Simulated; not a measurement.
# Dielectric response of LiF (001) films, part 2 of 5

Aim: the electronic and static ε of rocksalt LiF (001) from films of several thicknesses in a field.

Plane-wave DFT, PBEsol, built-in PAW (set soft_1); PAW set soft_1 (the session's first sound run).

So far. Step 2 (Relaxation, 6 atoms, units 3): The gap is 6.94 eV, with the valence edge 7.66 eV and the conduction edge 0.72 eV under the upper vacuum level.

**3. The relaxed film, single point, 6 atoms, units 3**

The film was relaxed beforehand; a single point on the relaxed positions gives its levels and potential.

input.yaml

```yaml
crystal:
  lattice:
    - [2.84964033, 0.0, 0.0]
    - [0.0, 2.84964033, 0.0]
    - [0.0, 0.0, 22.03]
  atoms:
    - { symbol: Li, position: [0.5, 0.5, 0.4115024626] }
    - { symbol: F, position: [0.0, 0.0, 0.4086632232] }
    - { symbol: Li, position: [0.0, 0.0, 0.5000000008] }
    - { symbol: F, position: [0.5, 0.5, 0.4999999987] }
    - { symbol: Li, position: [0.5, 0.5, 0.5884975398] }
    - { symbol: F, position: [0.0, 0.0, 0.5913367749] }
kpoints:
  mp_grid: { grid: [10, 10, 1] }
hamiltonian:
  xc: pbesol
  pseudopotentials: { kind: paw, paw: { folder: soft_1 }, xc_functional: pbe }
scf:
  occupations: { method: fixed }
  convergence: { dr2_threshold: 1.0e-09 }
efield:
  axis: 3
  dipole_correction: true
  ramp_position: 0.97
  ramp_width: 0.06
output:
  eigenvalues: true
  write_potential: true
  write_density: true
  volumetric_format: npy
```

Run with:

```
$ dft run input.yaml --threads 4 --pin off --max-ram 8192MiB --backend cpu --events-out ev --progress --plain --runs-dir out
```

Numbers of over 12 decimals in the logs are rounded to 6 here.

Log:

```text
[...]
Crystal: 6 atoms, lattice volume = 178.894 Å³
Basis set: ecut = 420 eV, 3509 PW (Γ)
Bands: 21, of which v1, the nominal top of the filled ones, is band 15 counted from 1 (14 counted from 0)
Symmetry: 8 space group operations
k-points: 21 of 100
[...]
SCF iter   1: F=—  HF=-3021.547088 eV  |F-HF|=—  |Δ(HF+E_count)|=         —  Δρ=5.59e-2  dr2=6.40e0  ethr=3.10e-3  p=0.000 e·Å  D=8.60e-14 V/Å  ΔV_dip=-0.00 eV  dr2_dipole=5.91e-10  V_vac-E_F(+/−)=15.41/15.41 eV  ⟨swp⟩=5.5  Hψ=2026  notcnv=0  defer=80
[...]
SCF iter  11: F=-3019.311800 eV  HF=-3019.311800 eV  |F-HF|=3.59e-11  |Δ(HF+E_count)|=  6.87e-10  Δρ=1.42e-7  dr2=1.69e-11  ethr=3.33e-12  p=0.000 e·Å  D=8.76e-8 V/Å  ΔV_dip=-0.00 eV  dr2_dipole=3.73e-16  V_vac-E_F(+/−)=7.66/7.66 eV  ⟨swp⟩=10.7  Hψ=2110  notcnv=0
SCF 1 converged in 11 iterations: F = -3019.311800 eV  dr2 = 1.69e-11
[...]
SCF converged after 11 iterations
[...]
Free energy (F): -3019.311800 eV
[...]
Internal energy: -3019.311800 eV  (E = F + TS)
E sigma→0 (E₀):  -3019.311800 eV
Fermi energy:    -5.299105 eV
Dipole field:    D = 0.000000 V/Å  (p = 0.000000 e·Å, saw-weighted, corrected)
Work function:   Φ+ = 7.6628 eV   Φ− = 7.6627 eV
[...]
--- Band table (eV; the first three rows and the last of 21) ---
  k-point 0: bands = [... 11 lower, -5.5881, -5.5881, -5.3830, -5.3830, 1.6438, 1.7091, 2.5499, 3.2390, ... 2 higher]
  k-point 1: bands = [... 11 lower, -5.5614, -5.5369, -5.4919, -5.3715, 1.8303, 1.8787, 2.7362, 3.4165, ... 2 higher]
  k-point 2: bands = [... 11 lower, -5.8047, -5.4996, -5.4907, -5.3443, 2.3705, 2.3790, 3.2902, 3.9430, ... 2 higher]
  k-point 20: bands = [... 11 lower, -6.5966, -6.5155, -5.7610, -5.6500, 9.1652, 9.1815, 9.1878, 9.1878, ... 2 higher]
```

Elapsed: 2.4 s, on 4 threads of Arm Neoverse V2, shared host; peak memory 0.41 GiB; 9 s of CPU time.

In the SCF lines HF is the Harris–Foulkes energy and dr2 the Hartree energy of the density residual, in eV; the loop may stop once dr2 is under the threshold and the program's other checks hold. Hψ counts applications of the Hamiltonian.

Numbers from this step:

```
gap on the k-mesh             : 6.943 eV
dipole along the normal       : 5.94e-8 e·Å
electron affinity, upper face : 0.7199 eV
```

Running mean over 2.015 Å of the planar mean; the ramp of the sawtooth is left out. The electron's electrostatic potential energy less the highest filled level by z:

```tsv
z (Å)	electron's electrostatic potential energy less the highest filled level (eV)
2.94	7.66
3.38	7.66
3.82	7.66
4.26	7.66
4.70	7.66
5.14	7.66
5.58	7.66
6.02	7.66
6.46	7.65
6.90	7.59
7.34	7.31
7.78	5.70
8.22	2.77
8.67	1.00
9.11	0.638
9.55	0.455
9.99	0.292
10.43	0.323
10.87	0.396
11.16	0.396
11.60	0.323
12.04	0.292
12.48	0.455
12.92	0.638
13.36	1.00
13.81	2.77
14.25	5.70
14.69	7.31
15.13	7.59
15.57	7.65
16.01	7.66
16.45	7.66
16.89	7.66
17.33	7.66
17.77	7.66
18.21	7.66
18.65	7.66
19.09	7.66
```

The gap is 6.94 eV, with the valence edge 7.66 eV and the conduction edge 0.72 eV under the upper vacuum level.

**4. Atoms held, 6 atoms, units 3, field 0.05 V/Å**

A sawtooth potential applies the field, turning back in the middle of the vacuum. With the dipole correction the typed value is the field outside the slab. The induced dipole is small, so the SCF threshold is tight.

Changes to input.yaml since step 3:

```diff
@@ -19,3 +19,3 @@
   occupations: { method: fixed }
-  convergence: { dr2_threshold: 1.0e-09 }
+  convergence: { dr2_threshold: 1.0e-10 }
 efield:
@@ -25,4 +25,4 @@
   ramp_width: 0.06
+  amplitude: 0.05
 output:
-  eigenvalues: true
   write_potential: true
```

Log:

```text
[...]
Crystal: 6 atoms, lattice volume = 178.894 Å³
Basis set: ecut = 420 eV, 3509 PW (Γ)
Bands: 21, of which v1, the nominal top of the filled ones, is band 15 counted from 1 (14 counted from 0)
Symmetry: 8 space group operations
k-points: 21 of 100
[...]
SCF iter   1: F=—  HF=-3021.547459 eV  |F-HF|=—  |Δ(HF+E_count)|=         —  Δρ=5.59e-2  dr2=6.40e0  ethr=3.10e-3  p=0.016 e·Å  D=1.64e-2 V/Å  ΔV_dip=-0.36 eV  dr2_dipole=1.19e-4  V_vac-E_F(+/−)=15.72/15.07 eV  ⟨swp⟩=5.5  Hψ=2027  notcnv=0  defer=80
[...]
SCF iter  11: F=-3019.311994 eV  HF=-3019.311994 eV  |F-HF|=6.50e-11  |Δ(HF+E_count)|=  2.91e-11  Δρ=2.84e-7  dr2=8.88e-11  ethr=1.00e-12  p=0.008 e·Å  D=7.85e-3 V/Å  ΔV_dip=-0.17 eV  dr2_dipole=1.04e-14  V_vac-E_F(+/−)=8.02/7.19 eV  ⟨swp⟩=9.5  Hψ=2397  notcnv=0
SCF 1 converged in 11 iterations: F = -3019.311994 eV  dr2 = 8.88e-11
[...]
SCF converged after 11 iterations
[...]
Free energy (F): -3019.311994 eV
[...]
Internal energy: -3019.311994 eV  (E = F + TS)
E sigma→0 (E₀):  -3019.311994 eV
Fermi energy:    -5.256127 eV
Dipole field:    D = 0.007848 V/Å  (p = 0.007759 e·Å, saw-weighted, corrected)
Work function:   not extracted (applied field tilts the vacuum); planar V_es + V_field profile in the machine report
[...]
--- Band table (eV; the first three rows and the last of 21) ---
  k-point 0: bands = [... 11 lower, -5.5957, -5.5957, -5.3748, -5.3748, 1.5296, 1.8167, 2.4653, 3.3047, ... 2 higher]
  k-point 1: bands = [... 11 lower, -5.5698, -5.5410, -5.4821, -5.3626, 1.7095, 1.9929, 2.6508, 3.4826, ... 2 higher]
  k-point 2: bands = [... 11 lower, -5.8014, -5.5019, -5.4972, -5.3326, 2.2340, 2.5092, 3.2022, 4.0106, ... 2 higher]
  k-point 20: bands = [... 11 lower, -6.5942, -6.5155, -5.7790, -5.6322, 9.0806, 9.1850, 9.1850, 9.2652, ... 2 higher]
```

Elapsed: 2.5 s, on 4 threads; peak memory 0.39 GiB.

Numbers from this step:

* gap on the k-mesh: 6.786 eV
* dipole along the normal: 0.007759 e·Å

The dipole is 0.00776 e·Å, and the gap on the mesh 6.786 eV.

**5. Single point, 6 atoms, units 3, field -0.05 V/Å**

Changes to input.yaml since step 4:

```diff
@@ -25,3 +25,3 @@
   ramp_width: 0.06
-  amplitude: 0.05
+  amplitude: -0.05
 output:
```

Log:

```text
[...]
Crystal: 6 atoms, lattice volume = 178.894 Å³
Basis set: ecut = 420 eV, 3509 PW (Γ)
Bands: 21, of which v1, the nominal top of the filled ones, is band 15 counted from 1 (14 counted from 0)
Symmetry: 8 space group operations
k-points: 21 of 100
[...]
k-point 0: bands = [... 11 lower, -5.5957, -5.5957, -5.3748, -5.3748, 1.5296, 1.8167, 2.4653, 3.3047, ... 2 higher]
  k-point 1: bands = [... 11 lower, -5.5698, -5.5410, -5.4821, -5.3626, 1.7095, 1.9929, 2.6508, 3.4826, ... 2 higher]
  k-point 2: bands = [... 11 lower, -5.8014, -5.5019, -5.4972, -5.3326, 2.2340, 2.5092, 3.2022, 4.0106, ... 2 higher]
  k-point 20: bands = [... 11 lower, -6.5942, -6.5155, -5.7790, -5.6322, 9.0806, 9.1850, 9.1850, 9.2652, ... 2 higher]
[key lines of the parts left out:]
SCF converged after 11 iterations
Free energy (F): -3019.311994 eV
Fermi energy:    -5.256125 eV
Dipole field:    D = -0.007848 V/Å  (p = -0.007759 e·Å, saw-weighted, corrected)
```

It took 2.4 s on 4 threads; peak memory 0.38 GiB; 9.1 s of CPU time.

The dipole is -0.00776 e·Å, and the gap on the mesh 6.786 eV.

**6. Response with the atoms held, 6 atoms, units 3**

This step: plane-wave DFT, PBEsol, built-in PAW (set soft_1); response to a field along the normal, atoms held; PAW set soft_1.

The two fields give this film's response with the atoms held: the electronic part.

This step gave:

| Item | Value |
| --- | --- |
| equivalent conductor thickness p/(ε₀AE) | 3.458 Å |
| distance between the outer atoms | 4.024 Å |
| thickness | 6.045 Å |

Local field over the applied field, running mean. From the potentials at -0.05 and 0.05 V/Å; running mean over 2.015 Å, taken twice. The local field over applied field by z:

z (Å), local field over applied field and a bar from the least value:
```
      4.5      1.000 ##############################
      5.0      0.999 ##############################
      5.5      0.995 ##############################
      6.0      0.985 #############################
      6.5      0.957 ############################
      7.0      0.897 ########################
      7.5      0.803 ###################
      8.0      0.688 ############
      8.5      0.580 ######
      9.0      0.506 ##
      9.5      0.471 
     10.0      0.467 
     10.5      0.472 
     11.0      0.475 
     11.5      0.473 
     12.0      0.467 
     12.5      0.470 
     13.0      0.503 ##
     13.5      0.575 ######
     14.0      0.681 ############
     14.5      0.796 ###################
     15.0      0.893 ########################
     15.5      0.955 ###########################
     16.0      0.984 #############################
     16.5      0.995 ##############################
     17.0      0.999 ##############################
     17.5      1.000 ##############################
```

Electrons, planar mean, per unit field. Induced electron density against z:

```tsv
z (Å)	induced electron density (e/Å³ per V/Å)
4.5	7.3e-7
5.0	2.9e-6
5.5	1.1e-5
6.0	3.8e-5
6.5	1.3e-4
7.0	4.2e-4
7.5	0.00120
8.0	0.00274
8.5	0.00273
9.0	2.3e-4
9.5	-0.00229
10.0	-3.2e-4
10.5	0.00197
11.0	2.7e-5
11.5	-0.00193
12.0	1.0e-4
12.5	0.00240
13.0	-2.3e-4
13.5	-0.00254
14.0	-0.00283
14.5	-0.00128
15.0	-4.5e-4
15.5	-1.4e-4
16.0	-4.1e-5
16.5	-1.2e-5
17.0	-3.1e-6
17.5	-7.5e-7
```

By hand: between -0.05 and 0.05 V/Å the dipole changes by 0.01552 e·Å, a slope of 0.1552 e·Å²/V. A perfect conductor of thickness t has p = ε₀AEt, so t = 180.95 × 0.1552 / 8.120 = 3.46 Å (e/ε₀ = 180.95 V·Å, A in Å²).

The induced dipole is that of a conductor 3.46 Å thick.

**7. Relaxing in the field, 6 atoms, field 0.05 V/Å**

This step: plane-wave DFT, PBEsol, built-in PAW (set soft_1); PAW set soft_1.

Now the atoms may follow the field. A weak field makes forces of meV/Å to tens of meV/Å, so the force tolerance is set well below the usual one.

Changes to input.yaml since step 5:

```diff
@@ -25,3 +25,6 @@
   ramp_width: 0.06
-  amplitude: -0.05
+  amplitude: 0.05
+relax:
+  f_tol: 0.0006
+  max_steps: 70
 output:
```

Log:

```text
[...]
Crystal: 6 atoms, lattice volume = 178.894 Å³
Basis set: ecut = 420 eV, 3509 PW (Γ), exchange–correlation on 40×40×300 points (8 copies of the dense FFT grid, shifted against one another)
Bands: 21, of which v1, the nominal top of the filled ones, is band 15 counted from 1 (14 counted from 0)
Symmetry: 8 space group operations
k-points: 21 of 100
[...]
SCF iter   1: F=—  HF=-3021.547326 eV  |F-HF|=—  |Δ(HF+E_count)|=         —  Δρ=5.59e-2  dr2=6.40e0  ethr=3.10e-3  p=0.016 e·Å  D=1.64e-2 V/Å  ΔV_dip=-0.36 eV  dr2_dipole=1.19e-4  V_vac-E_F(+/−)=15.72/15.07 eV  ⟨swp⟩=5.5  Hψ=2027  notcnv=0  defer=80
[...]
SCF iter  11: F=-3019.311976 eV  HF=-3019.311976 eV  |F-HF|=7.28e-11  |Δ(HF+E_count)|=  2.68e-11  Δρ=2.68e-7  dr2=7.92e-11  ethr=1.00e-12  p=0.008 e·Å  D=7.85e-3 V/Å  ΔV_dip=-0.17 eV  dr2_dipole=1.05e-14  V_vac-E_F(+/−)=8.02/7.19 eV  ⟨swp⟩=5.0  Hψ=2228  notcnv=0
SCF 1 converged in 11 iterations: F = -3019.311976 eV  dr2 = 7.92e-11
[...]
relax step   1: F+E_penalty+E_count = -3019.31197572 eV  Δ(F+E_penalty+E_count) = +0.000e0 eV  max|allowed force component| = 2.513e-2 eV/Å  Δτ_max = 0.0000 Å  (11 SCF iters, accepted)
[...]
SCF iter   6: F=-3019.312077 eV  HF=-3019.312077 eV  |F-HF|=3.73e-11  |Δ(HF+E_count)|=   2.22e-9  Δρ=1.47e-7  dr2=1.15e-11  ethr=1.00e-12  p=0.011 e·Å  D=1.09e-2 V/Å  ΔV_dip=-0.24 eV  dr2_dipole=2.54e-13  V_vac-E_F(+/−)=8.00/7.24 eV  ⟨swp⟩=5.1  Hψ=2278  notcnv=0
SCF 2 converged in 6 iterations: F = -3019.312077 eV  dr2 = 1.15e-11
relax step   2: F+E_penalty+E_count = -3019.31207748 eV  Δ(F+E_penalty+E_count) = -1.018e-4 eV  max|allowed force component| = 2.063e-2 eV/Å  Δτ_max = 0.0017 Å  (6 SCF iters, accepted)
SCF iter   1: F=—  HF=-3019.312137 eV  |F-HF|=—  |Δ(HF+E_count)|=         —  Δρ=5.87e-5  dr2=3.63e-5  ethr=6.18e-7  p=0.011 e·Å  D=1.09e-2 V/Å  ΔV_dip=-0.24 eV  dr2_dipole=1.22e-5  V_vac-E_F(+/−)=8.01/7.24 eV  ⟨swp⟩=2.1  Hψ=1014  notcnv=0  defer=84
[...]
SCF iter   6: F=-3019.312115 eV  HF=-3019.312115 eV  |F-HF|=2.55e-11  |Δ(HF+E_count)|=  9.50e-11  Δρ=1.14e-7  dr2=1.06e-11  ethr=1.00e-12  p=0.013 e·Å  D=1.34e-2 V/Å  ΔV_dip=-0.29 eV  dr2_dipole=6.98e-13  V_vac-E_F(+/−)=8.00/7.29 eV  ⟨swp⟩=7.0  Hψ=2023  notcnv=0
SCF 3 converged in 6 iterations: F = -3019.312115 eV  dr2 = 1.06e-11
relax step   3: F+E_penalty+E_count = -3019.31211472 eV  Δ(F+E_penalty+E_count) = -3.724e-5 eV  max|allowed force component| = 2.585e-3 eV/Å  Δτ_max = 0.0013 Å  (6 SCF iters, accepted)
[...]
relax step   4: F+E_penalty+E_count = -3019.31211528 eV  Δ(F+E_penalty+E_count) = -5.597e-7 eV  max|allowed force component| = 6.604e-4 eV/Å  Δτ_max = 0.0003 Å  (5 SCF iters, accepted)
SCF iter   1: F=—  HF=-3019.312115 eV  |F-HF|=—  |Δ(HF+E_count)|=         —  Δρ=5.12e-6  dr2=9.06e-8  ethr=2.04e-9  p=0.013 e·Å  D=1.35e-2 V/Å  ΔV_dip=-0.30 eV  dr2_dipole=7.30e-10  V_vac-E_F(+/−)=8.00/7.29 eV  ⟨swp⟩=2.1  Hψ=1002  notcnv=0  defer=31
[...]
SCF iter   4: F=-3019.312115 eV  HF=-3019.312115 eV  |F-HF|=4.09e-12  |Δ(HF+E_count)|=  2.44e-10  Δρ=1.58e-7  dr2=2.18e-11  ethr=1.00e-12  p=0.013 e·Å  D=1.35e-2 V/Å  ΔV_dip=-0.30 eV  dr2_dipole=4.85e-13  V_vac-E_F(+/−)=8.00/7.29 eV  ⟨swp⟩=6.9  Hψ=2033  notcnv=0
SCF 5 converged in 4 iterations: F = -3019.312115 eV  dr2 = 2.18e-11
relax step   5: F+E_penalty+E_count = -3019.31211538 eV  Δ(F+E_penalty+E_count) = -1.068e-7 eV  max|allowed force component| = 1.614e-4 eV/Å  Δτ_max = 0.0002 Å  (4 SCF iters, accepted)
NSCF: frozen V_eff on 21 k-points
[...]
SCF converged after 4 iterations
[...]
Free energy (F): -3019.312115 eV
[...]
Internal energy: -3019.312115 eV  (E = F + TS)
E sigma→0 (E₀):  -3019.312115 eV
Fermi energy:    -5.296302 eV
Dipole field:    D = 0.013510 V/Å  (p = 0.013356 e·Å, saw-weighted, corrected)
Work function:   not extracted (applied field tilts the vacuum); planar V_es + V_field profile in the machine report
[...]
--- Forces (eV/Å), atoms counted from 1 ---
  atom   1  Li    -0.00000000     0.00000000    -0.00007557
  atom   2  F     -0.00000000     0.00000000     0.00000322
  atom   3  Li     0.00000000     0.00000000    -0.00001431
  atom   4  F      0.00000000     0.00000000     0.00016212
  atom   5  Li    -0.00000000     0.00000000    -0.00007442
  atom   6  F      0.00000000     0.00000000     0.00000310
  max |Σ_I F_I| component: 4.15e-6 eV/Å
--- Band table (eV; the first three rows and the last of 21) ---
  k-point 0: bands = [... 11 lower, -5.5884, -5.5884, -5.3829, -5.3829, 1.5867, 1.7586, 2.5154, 3.2993, ... 2 higher]
  k-point 1: bands = [... 11 lower, -5.5618, -5.5372, -5.4918, -5.3715, 1.7679, 1.9335, 2.7011, 3.4770, ... 2 higher]
  k-point 2: bands = [... 11 lower, -5.8048, -5.4997, -5.4911, -5.3442, 2.2940, 2.4482, 3.2532, 4.0043, ... 2 higher]
  k-point 20: bands = [... 11 lower, -6.5968, -6.5151, -5.7615, -5.6500, 9.1331, 9.1870, 9.1870, 9.2177, ... 2 higher]
--- Relaxed structure (5 steps of the walk, 5 accepted, 0 SCFs on fresh bases) ---
  F+E_penalty+E_count = -3019.31211538 eV   max|allowed force component| = 1.614e-4 eV/Å
  atoms:
    - { symbol: Li, position: [0.5, 0.5, 0.411591] }
    - { symbol: F, position: [0, 0.0, 0.408555] }
    - { symbol: Li, position: [0, 0.0, 0.500079] }
    - { symbol: F, position: [0.5, 0.5, 0.499950] }
    - { symbol: Li, position: [0.5, 0.5, 0.588589] }
    - { symbol: F, position: [0, 0.0, 0.591236] }
```

Run time: 5.9 s. Hardware: 4 threads; peak memory 0.39 GiB; 22 s of CPU time.

Hardly anything moved in the relaxation; the energy changed by under 0.2 meV an atom.

Numbers from this step:

```yaml
gap_on_the_k_mesh: 6.883 eV
dipole_along_the_normal: 0.01336 e·Å
```

The relaxation took 5 steps and lowered the energy by 1.4e-4 eV; the largest force on the free atoms ends at 1.6e-4 eV/Å.

The dipole is 0.0134 e·Å, and the gap on the mesh 6.883 eV.

**8. Relaxing in the field, 6 atoms, field -0.05 V/Å**

The opposite sign, again from the field-free geometry; the difference of the two cancels what relaxes without a field.

Changes to input.yaml since step 7:

```diff
@@ -25,3 +25,3 @@
   ramp_width: 0.06
-  amplitude: 0.05
+  amplitude: -0.05
 relax:
```

Log:

```text
[...]
Crystal: 6 atoms, lattice volume = 178.894 Å³
Basis set: ecut = 420 eV, 3509 PW (Γ), exchange–correlation on 40×40×300 points (8 copies of the dense FFT grid, shifted against one another)
Bands: 21, of which v1, the nominal top of the filled ones, is band 15 counted from 1 (14 counted from 0)
Symmetry: 8 space group operations
k-points: 21 of 100
[...]
--- Relaxed structure (5 steps of the walk, 5 accepted, 0 SCFs on fresh bases) ---
  F+E_penalty+E_count = -3019.31211538 eV   max|allowed force component| = 1.614e-4 eV/Å
  atoms:
    - { symbol: Li, position: [0.5, 0.5, 0.411411] }
    - { symbol: F, position: [0, 0.0, 0.408764] }
    - { symbol: Li, position: [0, 0.0, 0.499921] }
    - { symbol: F, position: [0.5, 0.5, 0.500050] }
    - { symbol: Li, position: [0.5, 0.5, 0.588409] }
    - { symbol: F, position: [0, 0.0, 0.591445] }
[key lines of the parts left out:]
SCF converged after 4 iterations
Free energy (F): -3019.312115 eV
Fermi energy:    -5.296302 eV
Dipole field:    D = -0.013510 V/Å  (p = -0.013356 e·Å, saw-weighted, corrected)
```

Run time: 5.9 s. Hardware: 4 threads; peak memory 0.39 GiB; 22 s of CPU time.

Hardly anything moved in the relaxation; the energy changed by under 0.2 meV an atom.

The relaxation took 5 steps and lowered the energy by 1.4e-4 eV; the largest force on the free atoms ends at 1.6e-4 eV/Å.

The dipole is -0.0134 e·Å, and the gap on the mesh 6.883 eV.

**9. Response with the atoms relaxed, 6 atoms, units 3**

This step: plane-wave DFT, PBEsol, built-in PAW (set soft_1); response to a field along the normal, atoms relaxed; PAW set soft_1.

The two relaxed runs give the static response.

This step gave:

```yaml
equivalent_conductor_thickness_p_eps_0ae: 5.952 Å
```

Local field over the applied field, running mean. From the potentials at -0.05 and 0.05 V/Å; running mean over 2.015 Å, taken twice. Local field over applied field against z:

z (Å), local field over applied field and a bar:
```
     4.11      1.000 ##############################
     4.55      1.000 ##############################
     4.85      0.999 ##############################
     5.29      0.997 ##############################
     5.58      0.994 ##############################
     6.02      0.982 #############################
     6.32      0.955 #############################
     6.76      0.860 ##########################
     7.05      0.790 ########################
     7.49      0.669 ####################
     7.78      0.562 ################
     8.22      0.377 ###########
     8.52      0.303 ########
     8.96      0.215 ######
     9.40      0.110 ##
     9.69      0.063 #
    10.13      0.073 #
    10.43      0.070 #
    10.87      0.030 
    11.16      0.030 
    11.60      0.070 #
    11.90      0.073 #
    12.34      0.063 #
    12.63      0.110 ##
    13.07      0.215 ######
    13.51      0.303 ########
    13.81      0.377 ###########
    14.25      0.562 ################
    14.54      0.669 ####################
    14.98      0.790 ########################
    15.27      0.860 ##########################
    15.71      0.955 #############################
    16.01      0.982 #############################
    16.45      0.994 ##############################
    16.74      0.997 ##############################
    17.18      0.999 ##############################
    17.48      1.000 ##############################
    17.92      1.000 ##############################
```

The induced dipole is that of a conductor 5.95 Å thick.

(Continued in part 3 of 5.)

[Logs are printed without paths, hosts, clocks, repeated set-up lines and the standing remarks that a program may print on its own settings, such as how far it seeks lower states.]

[Hosts, paths, dates, database ids (printed as entryN), source tags and the programs' standing remarks are cut or masked in the printed files.]

[Maps of the electrostatic potential energy from the program leave out the sawtooth potential of an applied field or a dipole correction, so their vacuum need not be flat; planar profiles and work functions include it.]
